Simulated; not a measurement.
# GeSe2 monolayer (2H): optical mode 4 E' to A1 single part against strain, fitted and tested on a withheld row

System: GeSe2 monolayer (2H), 1 Ge and 2 Se in the cell. From the study “GeSe2 monolayer (2H): modes against uniaxial strain along a, the zigzag direction, with the width clamped”.

Method: DFT PBE, scalar-relativistic, plane waves, PAW; PAW set soft_1. Settings shared by all rows: cutoff 420 eV, 15×15×1 k-mesh. The width is clamped, so the contraction across the strain that a free sheet shows is left out. These are harmonic frequencies at zero temperature: anharmonic shifts, linewidths and thermal expansion are left out. The starting cell was built on a prototype and not taken from a measurement. Only the zone centre was solved, so an instability at another wavevector cannot show here.

Optical modes are counted from below at rest and tracked from member to member by their patterns, and modes that stay within 0.3 cm⁻¹ of each other stand once; imaginary frequencies occur in the series; the cell is clamped and the atoms are relaxed; all runs use 15×15×1 k points and Methfessel-Paxton smearing of 0.2 eV.

Computed values, one withheld:

```
strain (%)  optical mode 4 E' to A1 single part (cm⁻¹)
        -3                                      132.44
        -2                                           ?
        -1                                      132.80
         0                                      132.05
         1                                      131.05
         2                                      129.87
         3                                      128.63
         4                                      127.35
         5                                      126.18
```

**Question.** Choose a law, fit it, and give the withheld optical mode 4 E' to A1 single part (strain = -2 %).

**Law.** A mode that keeps its pattern shifts smoothly with strain, linearly at first; a cubic holds the slope and its change. In symbols, ω = c0 + c1 x + c2 x² + c3 x³, x in %, with optical mode 4 E' to A1 single part in cm⁻¹.

**Fit.** Least squares on 8 rows gives c0 = 132.085, c1 = -0.83378, c2 = -0.17349 and c3 = 0.021019.

```
strain (%)  computed      fit  computed − fit
        -3    132.44  132.457          -0.017
        -1    132.80  132.724           0.076
         0    132.05  132.085          -0.035
         1    131.05  131.099          -0.049
         2    129.87  129.892          -0.022
         3    128.63  128.590           0.040
         4    127.35  127.319           0.031
         5    126.18  126.206          -0.026
```

At zero strain the mode shifts by -0.834 cm⁻¹, or -0.631 %, for each percent of strain.

**Prediction.** At strain = -2 % the law predicts 132.890 cm⁻¹. The computed value is 133.22 cm⁻¹, 0.330 above the prediction (0.2 % of it). The row lies between fitted rows, so this is an interpolation. The miss is 8.1 times the rms residual of the fit, 0.041.

So the prediction fails: the law follows the fitted rows but not this one.

Measured cost of this study's runs, whether or not they are used above (PBE, GeSe2, 3 atoms, k-mesh 15×15×1, cutoff 420 eV), all on 4 threads of Arm Neoverse V1, shared host:

| run | runs | wall time |
| --- | --- | --- |
| cell relaxation | 2 | 42 to 49 s each |
| DFPT phonons | 9 | 1.8 to 3 min each |
| relaxation of atoms | 8 | 59 to 86 s each |

[Logs are printed without paths, hosts, clocks, repeated set-up lines and the standing remarks that a program may print on its own settings, such as how far it seeks lower states.]

[Hosts, paths, dates, database ids (printed as entryN), source tags and the programs' standing remarks are cut or masked in the printed files.]
